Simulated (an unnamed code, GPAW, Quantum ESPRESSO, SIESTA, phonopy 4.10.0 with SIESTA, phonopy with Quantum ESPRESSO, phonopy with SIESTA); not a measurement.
# LaW (Pm-3m): modes at Γ in several programs, part 2 of 2

Aim: the zone-centre modes of LaW (Pm-3m) from the forces on displaced atoms, in more than one program.

Quantum ESPRESSO 7.5; DFT PBE, plane waves, GBRV ultrasoft pseudopotentials (first level; the others are named where they enter).

So far, highest optical zone-centre mode (no LO-TO term) (cm⁻¹): step 5 (force constants by phonopy, Quantum ESPRESSO PBE (own cell)) 116.

The structure was built from a prototype and need not be the compound's stable phase.

### 8. From forces to phonons, SIESTA PBE TZP (own cell)

Level of this step: DFT PBE, numerical atomic orbitals (TZP), PseudoDojo norm-conserving pseudopotentials converted to PSML (phonopy 4.10.0 with SIESTA).

phonons.py reads:

```python
import numpy as np
import phonopy

ph = phonopy.load('phonopy_disp.yaml', produce_fc=False, is_nac=False)
f = np.load('forces.npy')
ph.forces = f - f.mean(axis=1, keepdims=True)
ph.produce_force_constants()
ph.symmetrize_force_constants()
ph.run_qpoints([[0, 0, 0]])
print('THz', np.round(ph.qpoints.frequencies[0], 3))
ph.set_irreps([0, 0, 0], degeneracy_tolerance=0.05)
ph.show_irreps()
```

Started as:

```sh
$ python phonons.py
```

Log:

```text
THz [0.   0.   0.   4.21 4.21 4.21]

-------------------------------
  Irreducible representations
-------------------------------
q-point: [0. 0. 0.]
Point group: m-3m
Point group at q-point: m-3m

Original rotation matrices:

     1         2         3         4         5         6
 --------  --------  --------  --------  --------  --------
  1  0  0  -1  0  0   0 -1  0   0  1  0  -1  0  0   1  0  0
  0  1  0   0 -1  0   1  0  0  -1  0  0   0 -1  0   0  1  0
  0  0  1   0  0 -1   0  0  1   0  0 -1   0  0  1   0  0 -1

     7         8         9        10        11        12
 --------  --------  --------  --------  --------  --------
  0  1  0   0 -1  0   1  0  0  -1  0  0   0 -1  0   0  1  0
 -1  0  0   1  0  0   0 -1  0   0  1  0  -1  0  0   1  0  0
  0  0  1   0  0 -1   0  0 -1   0  0  1   0  0 -1   0  0  1

    13        14        15        16        17        18
 --------  --------  --------  --------  --------  --------
 -1  0  0   1  0  0   0  1  0   0 -1  0   0  0  1   0  0 -1
  0  1  0   0 -1  0   1  0  0  -1  0  0   1  0  0  -1  0  0
  0  0 -1   0  0  1   0  0 -1   0  0  1   0  1  0   0 -1  0

    19        20        21        22        23        24
 --------  --------  --------  --------  --------  --------
  0  0  1   0  0 -1   0  0  1   0  0 -1   0  0  1   0  0 -1
  0 -1  0   0  1  0  -1  0  0   1  0  0   0  1  0   0 -1  0
  1  0  0  -1  0  0   0 -1  0   0  1  0  -1  0  0   1  0  0

    25        26        27        28        29        30
 --------  --------  --------  --------  --------  --------
  0  0 -1   0  0  1   0  0 -1   0  0  1   0  0 -1   0  0  1
  1  0  0  -1  0  0   0 -1  0   0  1  0  -1  0  0   1  0  0
  0 -1  0   0  1  0  -1  0  0   1  0  0   0  1  0   0 -1  0

    31        32        33        34        35        36
 --------  --------  --------  --------  --------  --------
  0  0 -1   0  0  1   0  1  0   0 -1  0   1  0  0  -1  0  0
[...]
37        38        39        40        41        42
 --------  --------  --------  --------  --------  --------
[...]
43        44        45        46        47        48
 --------  --------  --------  --------  --------  --------
[...]
Transformation matrix:

 1.000  0.000  0.000
 0.000  1.000  0.000
 0.000  0.000  1.000

Rotation matrices after transformation matrix:

     E         i        C4        S4       C4^2       sgh
 --------  --------  --------  --------  --------  --------
[...]
C4        S4       C4^2       sgh       C2        sgd
 --------  --------  --------  --------  --------  --------
[...]
C4^2       sgh       C2        sgd       C3        S6
 --------  --------  --------  --------  --------  --------
[...]
C2        sgd       C3        S6        C4        S4
 --------  --------  --------  --------  --------  --------
[...]
C3        S6        C2        sgd       C3        S6
 --------  --------  --------  --------  --------  --------
[...]
C4        S4        C3        S6        C4        S4
 --------  --------  --------  --------  --------  --------
[...]
0  1  0   0 -1  0   0  0  1   0  0 -1   0  0  1   0  0 -1
  1  0  0  -1  0  0   1  0  0  -1  0  0   0 -1  0   0  1  0

    C3        S6        C2        sgd       C3        S6
 --------  --------  --------  --------  --------  --------
  0 -1  0   0  1  0  -1  0  0   1  0  0   0 -1  0   0  1  0
  0  0  1   0  0 -1   0  0  1   0  0 -1   0  0 -1   0  0  1
 -1  0  0   1  0  0   0  1  0   0 -1  0   1  0  0  -1  0  0

    C2        sgd       C3        S6        C4        S4
 --------  --------  --------  --------  --------  --------
 -1  0  0   1  0  0   0  1  0   0 -1  0   1  0  0  -1  0  0
  0  0 -1   0  0  1   0  0 -1   0  0  1   0  0 -1   0  0  1
  0 -1  0   0  1  0  -1  0  0   1  0  0   0  1  0   0 -1  0

Character table:

  1 (  -0.000): T1u
    ( 3,   0.0) ( 3, 180.0) ( 1,   0.0) ( 1, 180.0) ( 1, 180.0) ( 1,   0.0)
    ( 1,   0.0) ( 1, 180.0) ( 1, 180.0) ( 1,   0.0) ( 1, 180.0) ( 1,   0.0)
    ( 1, 180.0) ( 1,   0.0) ( 1, 180.0) ( 1,   0.0) ( 0,   0.0) ( 0,   0.0)
    ( 1, 180.0) ( 1,   0.0) ( 0,   0.0) ( 0,   0.0) ( 1,   0.0) ( 1, 180.0)
    ( 0,   0.0) ( 0,   0.0) ( 1, 180.0) ( 1,   0.0) ( 0,   0.0) ( 0,   0.0)
    ( 1,   0.0) ( 1, 180.0) ( 0,   0.0) ( 0,   0.0) ( 1,   0.0) ( 1, 180.0)
    ( 0,   0.0) ( 0,   0.0) ( 1, 180.0) ( 1,   0.0) ( 0,   0.0) ( 0,   0.0)
    ( 1, 180.0) ( 1,   0.0) ( 0,   0.0) ( 0,   0.0) ( 1,   0.0) ( 1, 180.0)

  4 (   4.210): T1u
    ( 3,   0.0) ( 3, 180.0) ( 1,   0.0) ( 1, 180.0) ( 1, 180.0) ( 1,   0.0)
    ( 1,   0.0) ( 1, 180.0) ( 1, 180.0) ( 1,   0.0) ( 1, 180.0) ( 1,   0.0)
    ( 1, 180.0) ( 1,   0.0) ( 1, 180.0) ( 1,   0.0) ( 0,   0.0) ( 0,   0.0)
    ( 1, 180.0) ( 1,   0.0) ( 0,   0.0) ( 0,   0.0) ( 1,   0.0) ( 1, 180.0)
    ( 0,   0.0) ( 0,   0.0) ( 1, 180.0) ( 1,   0.0) ( 0,   0.0) ( 0,   0.0)
    ( 1,   0.0) ( 1, 180.0) ( 0,   0.0) ( 0,   0.0) ( 1,   0.0) ( 1, 180.0)
    ( 0,   0.0) ( 0,   0.0) ( 1, 180.0) ( 1,   0.0) ( 0,   0.0) ( 0,   0.0)
    ( 1, 180.0) ( 1,   0.0) ( 0,   0.0) ( 0,   0.0) ( 1,   0.0) ( 1, 180.0)
```

Numbers from this step:

```yaml
highest_optical_zone_centre_mode_no_lo_to_term: 140.4 cm⁻¹
lowest_optical_zone_centre_mode: 140.4 cm⁻¹
```

No LO-TO term; unit eigenvectors of the mass-weighted matrix. Modes at Γ, with each element's share of the kinetic energy:

```csv
mode,frequency (cm⁻¹),symmetry,La %,W %
1,0.0,T1u,43,57
2,0.0,T1u,43,57
3,0.0,T1u,43,57
4,140.4,T1u,57,43
5,140.4,T1u,57,43
6,140.4,T1u,57,43
```

The highest optical mode goes from 116 cm⁻¹ in the first level to 140 cm⁻¹, in a cell 3.9 % larger, far more than the cell should explain.

### 9. The two compared: Quantum ESPRESSO PBE GBRV ultrasoft 40 (own cell) and SIESTA PBE TZP (own cell)

Both runs label their modes, so like is set beside like.

The SIESTA run has an energy shift of 0.005 Ry.

Numbers from this step:

```
root-mean-square difference : 24.38 cm⁻¹
largest difference          : 24.38 cm⁻¹
```

Optical modes, paired by symmetry label. Frequencies side by side, by row:

```csv
q (reciprocal lattice),mode,Quantum ESPRESSO PBE GBRV ultrasoft 40 (own cell) (cm⁻¹),SIESTA PBE TZP (own cell) (cm⁻¹)
0 0 0,4,116,140.4
0 0 0,5,116,140.4
0 0 0,6,116,140.4
```

The largest difference on the solved modes is 24.4 cm⁻¹, 21 % of the first level's highest frequency, on a mode that goes from 116 to 140 cm⁻¹. With one functional a miss of this size is no scatter between programs: it points to the atomic-orbital basis or the pseudopotentials of the second run.

### 10. The level's own cell, SIESTA PBE DZP

A level has its own equilibrium cell, which is sought here; levels that aren't relaxed below take the first one's cell. Strictly confined atomic orbitals (DZP) keep the basis small; forces then carry an error of the basis and a ripple from the real-space grid.

This step: DFT PBE, numerical atomic orbitals (DZP), PseudoDojo norm-conserving pseudopotentials converted to PSML (SIESTA 5.4.2).

relax.py reads:

```python
import os
import numpy as np
from ase.io import read, write
from ase.units import Rydberg
from ase.calculators.siesta import Siesta
from ase.calculators.siesta.parameters import Species
from ase.constraints import FixSymmetry
from ase.optimize import BFGS
from ase.filters import FrechetCellFilter

def calculator(label):
    return Siesta(label='siesta', directory=label, command='mpirun -n 4 siesta < PREFIX.fdf > PREFIX.out', xc='PBE', basis_set='DZP',
                  energy_shift=0.02 * Rydberg, mesh_cutoff=800 * Rydberg, spin='non-polarized', pseudo_path=os.path.abspath('pseudo'), symlink_pseudos=True,
                  species=[Species(symbol=e, basis_set='DZP', pseudopotential=e + '.psml') for e in ['La', 'W']],
                  fdf_arguments={'kgrid.MonkhorstPack': ['12 0 0 0.0', '0 12 0 0.0', '0 0 12 0.0'], 'SCF.DM.Tolerance': 1e-6, 'MaxSCFIterations': 200, 'SCF.MustConverge': True,
                                 'ElectronicTemperature': '0.1 eV', 'SCF.Mixer.Weight': 0.2, 'SCF.Mixer.History': 8, 'Diag.ParallelOverK': True,
                                 'Grid.CellSampling': ['0.5 0.5 0.0', '0.5 0.0 0.5', '0.0 0.5 0.5']})

atoms = read('POSCAR')
atoms.set_constraint(FixSymmetry(atoms, symprec=1e-3))
atoms.calc = calculator('relax')
opt = BFGS(FrechetCellFilter(atoms), trajectory='relax.traj')
if not opt.run(fmax=0.002, steps=80):
    raise RuntimeError('relaxation not converged')
print('cell', atoms.cell.cellpar().round(4), 'volume per atom', round(atoms.get_volume() / len(atoms), 4))
```

POSCAR reads:

```
La W 
 1.0000000000000000
     3.6290645999999995    0.0000000000000000    0.0000000000000000
     0.0000000000000000    3.6290645999999995    0.0000000000000000
     0.0000000000000000    0.0000000000000000    3.6290645999999995
 La  W  
   1   1
Direct
  0.0000000000000000  0.0000000000000000  0.0000000000000000
  0.4999999999999999  0.4999999999999999  0.4999999999999999
```

Started as:

```sh
$ python relax.py
```

Log:

```text
[clock times left out]
Step          Energy          fmax
BFGS:    0    -3013.985623        0.326180
BFGS:    1    -3013.989467        0.223914
BFGS:    2    -3013.992894        0.013068
BFGS:    3    -3013.992899        0.001522
cell [ 3.6032  3.6032  3.6032 90.     90.     90.    ] volume per atom 23.3905
```

Relaxation path:

```csv
step,energy less that of the first step (eV),volume (Å³)
1,0.0000,47.80
2,-0.0038,47.46
3,-0.0073,46.74
4,-0.0073,46.78
```

```csv
"conventional cell, symmetrised",before,after,change
a (Å),3.629,3.603,-0.7 %
b (Å),3.629,3.603,-0.7 %
c (Å),3.629,3.603,-0.7 %
volume (Å³/atom),23.90,23.39,-2.1 %
```

Final coordinates:

```
La W
1.0
     3.60321    0.00000    0.00000
     0.00000    3.60321    0.00000
     0.00000    0.00000    3.60321
La W
1 1
Direct
  0.00000 0.00000 0.00000
  0.50000 0.50000 0.50000
```

Numbers from this step:

```
volume per atom : 23.39 Å³
```

Its volume is 2.1 % below that of the first level.

### 11. Forces on displaced atoms, SIESTA PBE DZP (own cell)

forces.py reads:

```python
import os
import numpy as np
from ase.io import read, write
from ase.units import Rydberg
from ase.calculators.siesta import Siesta
from ase.calculators.siesta.parameters import Species
from glob import glob

def calculator(label):
    return Siesta(label='siesta', directory=label, command='mpirun -n 4 siesta < PREFIX.fdf > PREFIX.out', xc='PBE', basis_set='DZP',
                  energy_shift=0.02 * Rydberg, mesh_cutoff=800 * Rydberg, spin='non-polarized', pseudo_path=os.path.abspath('pseudo'), symlink_pseudos=True,
                  species=[Species(symbol=e, basis_set='DZP', pseudopotential=e + '.psml') for e in ['La', 'W']],
                  fdf_arguments={'kgrid.MonkhorstPack': ['12 0 0 0.0', '0 12 0 0.0', '0 0 12 0.0'], 'SCF.DM.Tolerance': 1e-6, 'MaxSCFIterations': 200, 'SCF.MustConverge': True,
                                 'ElectronicTemperature': '0.1 eV', 'SCF.Mixer.Weight': 0.2, 'SCF.Mixer.History': 8, 'Diag.ParallelOverK': True,
                                 'Grid.CellSampling': ['0.5 0.5 0.0', '0.5 0.0 0.5', '0.0 0.5 0.5']})

forces = []
for name in sorted(glob('POSCAR-*')):
    atoms = read(name, format='vasp')
    atoms.calc = calculator(name.replace('POSCAR', 'disp'))
    forces.append(atoms.get_forces())
    print(name, 'energy', round(atoms.get_potential_energy(), 6), 'eV  largest force', round(float(abs(forces[-1]).max()), 5), 'eV/A', flush=True)
np.save('forces.npy', np.array(forces))
```

POSCAR reads:

```
La W 
 1.0000000000000000
     3.6032098999999986    0.0000000000000000    0.0000000000000000
     0.0000000000000000    3.6032098999999986    0.0000000000000000
     0.0000000000000000    0.0000000000000000    3.6032098999999986
 La  W  
   1   1
Direct
  0.0000000000000000  0.0000000000000000  0.0000000000000000
  0.5000000000000000  0.5000000000000000  0.5000000000000000
```

displace.py reads:

```python
import phonopy
from phonopy.interface.calculator import read_crystal_structure, write_supercells_with_displacements

cell, info = read_crystal_structure('POSCAR', interface_mode='vasp')
ph = phonopy.Phonopy(cell, supercell_matrix=[1, 1, 1], primitive_matrix='P')
ph.generate_displacements(distance=0.03)
write_supercells_with_displacements('vasp', ph.supercell, ph.supercells_with_displacements)
ph.save('phonopy_disp.yaml')
print(len(ph.supercells_with_displacements), 'displaced supercells of', len(ph.supercell), 'atoms')
```

Started as:

```sh
$ python displace.py
$ python forces.py
```

Log:

```text
POSCAR-001 energy -3013.857788 eV  largest force 0.15081 eV/A
POSCAR-002 energy -3013.857842 eV  largest force 0.15084 eV/A
```

Numbers from this step:

- net force left over, by displaced cell: 0.00138, 1.50e-4 eV/Å

The largest force component is 0.15 eV/Å.

### 12. Force constants by phonopy, SIESTA PBE DZP (own cell)

phonons.py is that of step 8.

Started as:

```sh
$ python phonons.py
```

Log:

```text
THz [-0.    -0.     0.     3.936  3.936  3.936]

-------------------------------
  Irreducible representations
-------------------------------
q-point: [0. 0. 0.]
Point group: m-3m
Point group at q-point: m-3m

Original rotation matrices:

     1         2         3         4         5         6
 --------  --------  --------  --------  --------  --------
  1  0  0  -1  0  0   0 -1  0   0  1  0  -1  0  0   1  0  0
  0  1  0   0 -1  0   1  0  0  -1  0  0   0 -1  0   0  1  0
  0  0  1   0  0 -1   0  0  1   0  0 -1   0  0  1   0  0 -1

     7         8         9        10        11        12
 --------  --------  --------  --------  --------  --------
[...]
13        14        15        16        17        18
 --------  --------  --------  --------  --------  --------
[...]
37        38        39        40        41        42
[...]
43        44        45        46        47        48
[...]
Transformation matrix:

 1.000  0.000  0.000
 0.000  1.000  0.000
 0.000  0.000  1.000

[...]
C4        S4       C4^2       sgh       C2        sgd
[...]
C4^2       sgh       C2        sgd       C3        S6
[...]
C2        sgd       C3        S6        C4        S4
[...]
C3        S6        C2        sgd       C3        S6
[...]
C4        S4        C3        S6        C4        S4
[...]
C3        S6        C2        sgd       C3        S6
 --------  --------  --------  --------  --------  --------
[...]
C2        sgd       C3        S6        C4        S4
 --------  --------  --------  --------  --------  --------
[...]
0  0 -1   0  0  1   0  0 -1   0  0  1   0  0 -1   0  0  1
  0 -1  0   0  1  0  -1  0  0   1  0  0   0  1  0   0 -1  0

Character table:

  1 (  -0.000): T1u
    ( 3,   0.0) ( 3, 180.0) ( 1,   0.0) ( 1, 180.0) ( 1, 180.0) ( 1,   0.0)
    ( 1,   0.0) ( 1, 180.0) ( 1, 180.0) ( 1,   0.0) ( 1, 180.0) ( 1,   0.0)
    ( 1, 180.0) ( 1,   0.0) ( 1, 180.0) ( 1,   0.0) ( 0,   0.0) ( 0,   0.0)
[...]
4 (   3.936): T1u
[...]
( 0,   0.0) ( 0,   0.0) ( 1, 180.0) ( 1,   0.0) ( 0,   0.0) ( 0,   0.0)
    ( 1, 180.0) ( 1,   0.0) ( 0,   0.0) ( 0,   0.0) ( 1,   0.0) ( 1, 180.0)
```

Numbers from this step:

```yaml
highest_optical_zone_centre_mode_no_lo_to_term: 131.3 cm⁻¹
lowest_optical_zone_centre_mode: 131.3 cm⁻¹
```

No LO-TO term; unit eigenvectors of the mass-weighted matrix. Modes at Γ, with each element's share of the kinetic energy:

```csv
mode,frequency (cm⁻¹),symmetry,La %,W %
1,0.0,T1u,43,57
2,0.0,T1u,43,57
3,0.0,T1u,43,57
4,131.3,T1u,57,43
5,131.3,T1u,57,43
6,131.3,T1u,57,43
```

The highest optical mode goes from 116 cm⁻¹ in the first level to 131 cm⁻¹, in a cell 2.1 % smaller, which alone would push it that way.

### 13. Side by side: Quantum ESPRESSO PBE GBRV ultrasoft 40 (own cell) and SIESTA PBE DZP (own cell)

The SIESTA run has an energy shift of 0.02 Ry.

Worked out from the results:

| Item | Value |
| --- | --- |
| root-mean-square difference | 15.23 cm⁻¹ |
| largest difference | 15.23 cm⁻¹ |

Optical modes, paired by symmetry label. Frequencies side by side, by row:

```csv
q (reciprocal lattice),mode,Quantum ESPRESSO PBE GBRV ultrasoft 40 (own cell) (cm⁻¹),SIESTA PBE DZP (own cell) (cm⁻¹)
0 0 0,4,116,131.3
0 0 0,5,116,131.3
0 0 0,6,116,131.3
```

The largest difference on the solved modes is 15.2 cm⁻¹, 13 % of the first level's highest frequency, on a mode that goes from 116 to 131 cm⁻¹. With one functional a miss of this size is no scatter between programs: it points to the atomic-orbital basis or the pseudopotentials of the second run.

### 14. Forces on displaced atoms, GPAW PBE szp(dzp)

Atomic orbitals (szp(dzp)) on a grid make a smaller and less complete basis than plane waves.

This step: DFT PBE, scalar-relativistic, numerical atomic orbitals (szp(dzp)), GPAW PAW setups (GPAW 26.7.0).

forces.py reads:

```python
import os
import numpy as np
from ase.io import read, write
from gpaw import GPAW, FermiDirac
from glob import glob
from ase.parallel import parprint, world

def calculator(label):
    return GPAW(mode='lcao', basis='szp(dzp)', h=0.14, xc='PBE', kpts={'size': (12, 12, 12), 'gamma': True},
                occupations=FermiDirac(0.1), convergence={'density': 1e-7}, maxiter=200, txt=label + '.txt')

forces = []
for name in sorted(glob('POSCAR-*')):
    atoms = read(name, format='vasp')
    atoms.calc = calculator(name.replace('POSCAR', 'disp'))
    forces.append(atoms.get_forces())
    parprint(name, 'energy', round(atoms.get_potential_energy(), 6), 'eV  largest force', round(float(abs(forces[-1]).max()), 5), 'eV/A', flush=True)
if world.rank == 0:
    np.save('forces.npy', np.array(forces))
```

POSCAR reads:

```
La W 
 1.0000000000000000
     3.6290645999999995    0.0000000000000000    0.0000000000000000
     0.0000000000000000    3.6290645999999995    0.0000000000000000
     0.0000000000000000    0.0000000000000000    3.6290645999999995
 La  W  
   1   1
Direct
  0.0000000000000000  0.0000000000000000  0.0000000000000000
  0.4999999999999999  0.4999999999999999  0.4999999999999999
```

displace.py is that of step 11.

Started as:

```sh
$ python displace.py
$ mpirun -n 4 gpaw python forces.py
```

Log:

```text
GPAW CLEANUP (node 2): <class 'ValueError'> occurred.  Calling MPI_Abort!
GPAW CLEANUP (node 1): <class 'ValueError'> occurred.  Calling MPI_Abort!
  Proc: [[42870,1],3]
  Errorcode: 42

NOTE: invoking MPI_ABORT causes Open MPI to kill all MPI processes.
You may or may not see output from other processes, depending on
exactly when Open MPI kills them.

"abort". This may have caused other processes in the application to be
terminated by signals sent by prterun (as reported here).
```

The run ended with an error: “Errorcode: 42”.

The program stopped before it gave forces, so this level gives no phonons.

### 15. All levels side by side

Results are set side by side.

Optical modes at the zone centre, no LO-TO term. Levels:

```csv
level,volume (Å³/atom),highest (cm⁻¹),median (cm⁻¹),lowest optical (cm⁻¹),imaginary modes
Quantum ESPRESSO PBE GBRV ultrasoft 40 (own cell),23.9,116,116,116,0
SIESTA PBE TZP (own cell),24.82,140.4,140.4,140.4,0
SIESTA PBE DZP (own cell),23.39,131.3,131.3,131.3,0
```

The highest mode spans 116.0 to 140.4 cm⁻¹ over the rows.

### 16. Outcome

```yaml
space_group_after_relaxation: Pm-3m
highest_and_lowest_optical_mode_quantum_espresso_pbe_gbrv_ultrasoft_40_own_cell: 116 and 116 cm⁻¹
highest_and_lowest_optical_mode_siesta_pbe_tzp_own_cell: 140 and 140 cm⁻¹
highest_and_lowest_optical_mode_siesta_pbe_dzp_own_cell: 131 and 131 cm⁻¹
highest_optical_zone_centre_mode_no_lo_to_term_first_level: 116.0 cm⁻¹
```

With Quantum ESPRESSO PBE the optical modes of LaW at the zone centre lie at 116 cm⁻¹, so it is stable at Γ. Each in its own relaxed cell, SIESTA PBE DZP misses Quantum ESPRESSO PBE GBRV ultrasoft 40 by 13 %, and SIESTA PBE TZP, the farthest, misses it by 21 % of its highest frequency (root mean square). SIESTA PBE TZP (own cell) and SIESTA PBE DZP (own cell) stand 7.9 % apart by the same measure, nearer to each other than either is to the first. No phonons were obtained from GPAW PBE szp(dzp). No row of the table has an imaginary mode at the zone centre; other wavevectors were not solved. These are harmonic frequencies at zero temperature: anharmonic shifts and linewidths and thermal expansion are left out. Spin-orbit coupling is left out, which can matter for the heavy elements here. In a metal the frequencies hang on the k mesh and the smearing, most of all near Kohn anomalies. The runs are without spin polarisation, although the cell has an odd electron count or an open d or f shell, so a magnetic state was not tested. The structure is a hypothetical one, built on a prototype. The electrons are smeared by 0.1 eV in the forces, which acts like an electron temperature; in a metal or semimetal, modes can move by several per cent with it and with the k mesh.

[Host names and launcher messages were left out of these logs when they were recorded.]

[Logs are printed without paths, hosts, clocks, repeated set-up lines and the standing remarks that a program may print on its own settings, such as how far it seeks lower states.]

[Hosts, paths, dates, database ids (printed as entryN), source tags and the programs' standing remarks are cut or masked in the printed files.]
